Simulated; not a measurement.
# From the built cell to a ladder of functionals: random zinc-blende (Al, Ga, In)P solid solution

Aim: a relaxed structure, and a measure of how much its gap and residual forces hang on the functional.

Program: an electronic-structure code. Level of theory: Kohn-Sham DFT, PBEsol, PAW set soft_1, plane waves; other functionals as single points. Results are calculated unless marked as measured.

**1. The structure**

The cell holds 64 atoms: 14 Ga, 32 P, 8 In and 10 Al. Its edges and angles: a = 11.130 Å, b = 11.130 Å, c = 11.130 Å, α = 90.0°, β = 90.0°, γ = 90.0°. Zinc-blende lattice (a = 5.565 A, set from the end members), 2 x 2 x 2 cells, metal sites filled at random with 10 Al, 14 Ga, 8 In; not relaxed, displaced by a Gaussian of 0.02 A.

**2. Script and output**

ASE makes the structure inside the script; the seeds are typed, so the same atoms come back each time. The cell is 11.1 Å or more across in its periodic directions, and the Γ point alone is taken as a first sampling. Occupations are fixed because a gap is expected. The PAW files are read from a folder beside the script (unnamed code's set soft_1), and the density starts from superposed atoms. These files were made with PBE and serve the other functionals as an approximation. No cutoff is typed, so the potentials' recommended one is used (420 eV). Relaxations have a force tolerance of 0.05 eV/Å and at most 150 steps, at fixed cell. Other functionals then run as single points, where residual forces and pressure hint at how far their own minimum lies, scaled by the stiffness.

Input file workflow.py:

```python
import time
import warnings
import numpy as np
from ase.build import bulk
from ase.neighborlist import neighbor_list
import dft as az

warnings.simplefilter("ignore", az.DeckWarning)
u = bulk('AlP', 'zincblende', a=5.565, cubic=True)
atoms = u.repeat([2, 2, 2])
rng = np.random.default_rng(50453)
sites = rng.permutation([a.index for a in atoms if a.symbol == 'Al'])
new = ['Ga'] * 14 + ['In'] * 8
for k, e in zip(sites, new): atoms[k].symbol = e
atoms.rattle(0.02, seed=50453)
atoms.wrap()
bond_cut = {('P', 'Ga'): 2.88, ('P', 'Al'): 2.88, ('P', 'In'): 2.91}  # longest bond (A)
print(f"{len(atoms)} atoms ({atoms.get_chemical_formula()}), volume {atoms.get_volume():.1f} A^3")

def setup(atoms):
    return (
        az.Crystal.from_ase(atoms)
        .calculation()
        .functional("pbesol")
        .pseudopotentials("paw", paw={"folder": "./paw"}, xc_functional="pbe")
        .kpoints(1, 1, 1)
        .occupations("fixed")
    )

def relaxed(atoms):
    steps = []
    calc = setup(atoms).relax(force_tolerance=0.05, max_steps=150).forces()
    keep = lambda event: steps.append(event["data"]) if event["event"] == "relax_step" and event["data"].get("accepted", True) else None
    try:
        az.Session.from_yaml(calc.to_yaml()).plan(threads=4).execute(on_event=keep)
    except az.NonConvergedError as error:
        print("relaxation stopped at the step limit:", str(error).split(". ")[0])
    final = atoms.copy()
    final.set_cell(steps[-1].get("cell_ang", atoms.cell))
    final.positions = steps[-1]["positions_ang"]
    print(f"{len(steps)} steps, energy change {steps[-1]['lagrangian_ev'] - steps[0]['lagrangian_ev']:+.3f} eV, largest force component {steps[-1]['allowed_force_max_ev_ang']:.3f} eV/A", flush=True)
    return final

def gap_of(report):
    e = np.concatenate(report["eigenvalues_ev"]); f = np.concatenate(report["occupations"])
    f = f / f.max()  # a half-filled level counts on both sides, so the gap is then zero
    return e[f > 0.3].max(), e[f < 0.7].min()

free = atoms.copy()
free.set_constraint()
before = setup(free).forces().band_table().stress().run(threads=4).report
start = time.time()
final = relaxed(atoms)
final.set_constraint()
print(f"relaxation took {time.time() - start:.0f} s; cell now", final.cell.cellpar().round(3))
after = setup(final).forces().band_table().stress().run(threads=4).report
print("              F (eV/atom)  largest force  gap (eV)  P (GPa)")
for name, r in (("as built", before), ("relaxed", after)):
    homo, lumo = gap_of(r)
    print(f"{name:12s} {r['free_energy_ev'] / len(atoms):12.5f} {np.linalg.norm(r['forces_ev_ang'], axis=1).max():14.3f} {max(lumo - homo, 0):9.3f} {np.trace(r['stress_gpa']) / 3:8.2f}")

def bonds(a):
    i, j, d = neighbor_list("ijd", a, bond_cut)
    pair = np.array(["-".join(sorted(p)) for p in zip(np.array(a.symbols)[i], np.array(a.symbols)[j])])
    return {str(p): (int((pair == p).sum() // 2), round(float(d[pair == p].mean()), 3), round(float(d[pair == p].std()), 3)) for p in sorted(set(pair))}

print("bonds as built (count, mean, spread):", bonds(atoms))
print("bonds relaxed:                       ", bonds(final))
print("other functionals on the relaxed geometry")
print("    functional  rms force (eV/A)  gap (eV)  P (GPa)  time (s)")
for xc, vdw in [("pbe", None), ("revpbe", "d3bj"), ("lda", None), ("pbe0", None)]:
    start = time.time()
    try:
        r = setup(final).functional(xc, dispersion=vdw or 'none').forces().band_table().stress().run(threads=4).report
    except az.DftError as error:
        print(xc, 'failed:', str(error)[:110])
        continue
    homo, lumo = gap_of(r)
    print(f"{xc + ('+' + vdw if vdw else ''):>14s} {np.sqrt(np.mean(np.square(r['forces_ev_ang']))):17.3f} {max(lumo - homo, 0):9.3f} {np.trace(r['stress_gpa']) / 3:8.2f} {time.time() - start:9.1f}", flush=True)
```

The run is started by

```console
$ python workflow.py
```

Output:

```text
64 atoms (Al10Ga14In8P32), volume 1378.7 A^3
4 steps, energy change -3.041 eV, largest force component 0.007 eV/A
relaxation took 20 s; cell now [11.13 11.13 11.13 90.   90.   90.  ]
              F (eV/atom)  largest force  gap (eV)  P (GPa)
as built      -1961.77151          2.455     1.417     0.93
relaxed       -1961.81903          0.007     1.418    -0.03
bonds as built (count, mean, spread): {'Al-P': (40, 2.412, 0.031), 'Ga-P': (56, 2.408, 0.028), 'In-P': (32, 2.411, 0.027)}
bonds relaxed:                        {'Al-P': (40, 2.378, 0.017), 'Ga-P': (56, 2.374, 0.017), 'In-P': (32, 2.519, 0.01)}
other functionals on the relaxed geometry
    functional  rms force (eV/A)  gap (eV)  P (GPa)  time (s)
           pbe             0.037     1.549     2.54       7.8
   revpbe+d3bj             0.046     1.624    -1.11       8.2
           lda             0.016     1.382    -2.01       8.3
          pbe0             0.027     2.923     0.61     182.3
```

Run time: 4 min. Hardware: 4 threads of Intel Xeon Platinum 8488C (Sapphire Rapids), shared host; peak memory 3.5 GiB.

**3. What the run shows**

The atoms that moved most (Å):

```
atom      dx      dy      dz  length
 P28  -0.194  -0.033   0.017   0.197
 P14   0.187   0.023  -0.006   0.189
 P24   0.014   0.174   0.027   0.176
 P10  -0.171  -0.018   0.008   0.172
 P40  -0.105   0.032  -0.131   0.171
 P12  -0.165  -0.003   0.029   0.168
 P32   0.079  -0.128  -0.073   0.167
  P6   0.056  -0.085  -0.121   0.158
```

These labels count atoms from 1, where the script counts from 0.

**4. What came out**

```
energy gained by relaxing              : 47.5 meV/atom
largest force                          : 2.5 → 0.0071 eV/Å
gap on the mesh                        : 1.42 → 1.42 eV
pressure                               : 0.93 → -0.03 GPa
residual force on the relaxed geometry : 0.016 eV/Å (LDA) to 0.046 eV/Å (revpbe+D3(BJ))
gap under the other functionals        : 1.38 eV (LDA) to 2.92 eV (PBE0)
pressure under the other functionals   : -2.0 GPa (LDA) to 2.5 GPa (PBE), against 0.0 GPa for the relaxing one
```

In words: Relaxing lowers the energy by 47.5 meV/atom over 4 accepted steps, the start counted, which includes undoing the random displacements of the start. Mean bond lengths within the typed cutoffs (spread in brackets): Al-P 2.412 (0.031) → 2.378 (0.017) Å; Ga-P 2.408 (0.028) → 2.374 (0.017) Å; In-P 2.411 (0.027) → 2.519 (0.010) Å. Relaxing leaves the gap within 0.03 eV of its first value. On that geometry revpbe+D3(BJ) leaves the largest residual forces, 0.046 eV/Å r.m.s. against 0.0019 for the functional that relaxed it. The other functionals move the gap by up to 1.5 eV, against 0.0013 eV for the relaxation. Part of the relaxation's effect on the gap and on the spread of bonds only undoes the random displacements. Unless the band edges fold onto the sampled k-points, the gap at this level is narrower than the printed one, by up to an eV in wide bands, and a small gap may close. Local and semilocal functionals put gaps too low. The files' partial waves and projectors were made with PBE, which enters the differences between functionals. The hybrid runs on one k-point, and its convergence with cell size wasn't tested, so its results are rough. The k-sampling is coarse for a crystal this narrow and wasn't tested: pressures can be off by a GPa or more, gaps can be off by tenths of an eV or more and small forces by their own size; differences on the same mesh are the more reliable part, a hybrid's apart. Notices that the program raised in these runs, those on memory apart (the script silences some of them): stress exchange threshold loose and stress SCF threshold loose.

[Logs are printed without paths, hosts, clocks, repeated set-up lines and the standing remarks that a program may print on its own settings, such as how far it seeks lower states.]

[Hosts, paths, dates, database ids (printed as entryN), source tags and the programs' standing remarks are cut or masked in the printed files.]

[Scripts of this kind were picked in part by their result: those with far moves, changed bonds, near-zero gaps or large misses at database cells are mostly left out.]
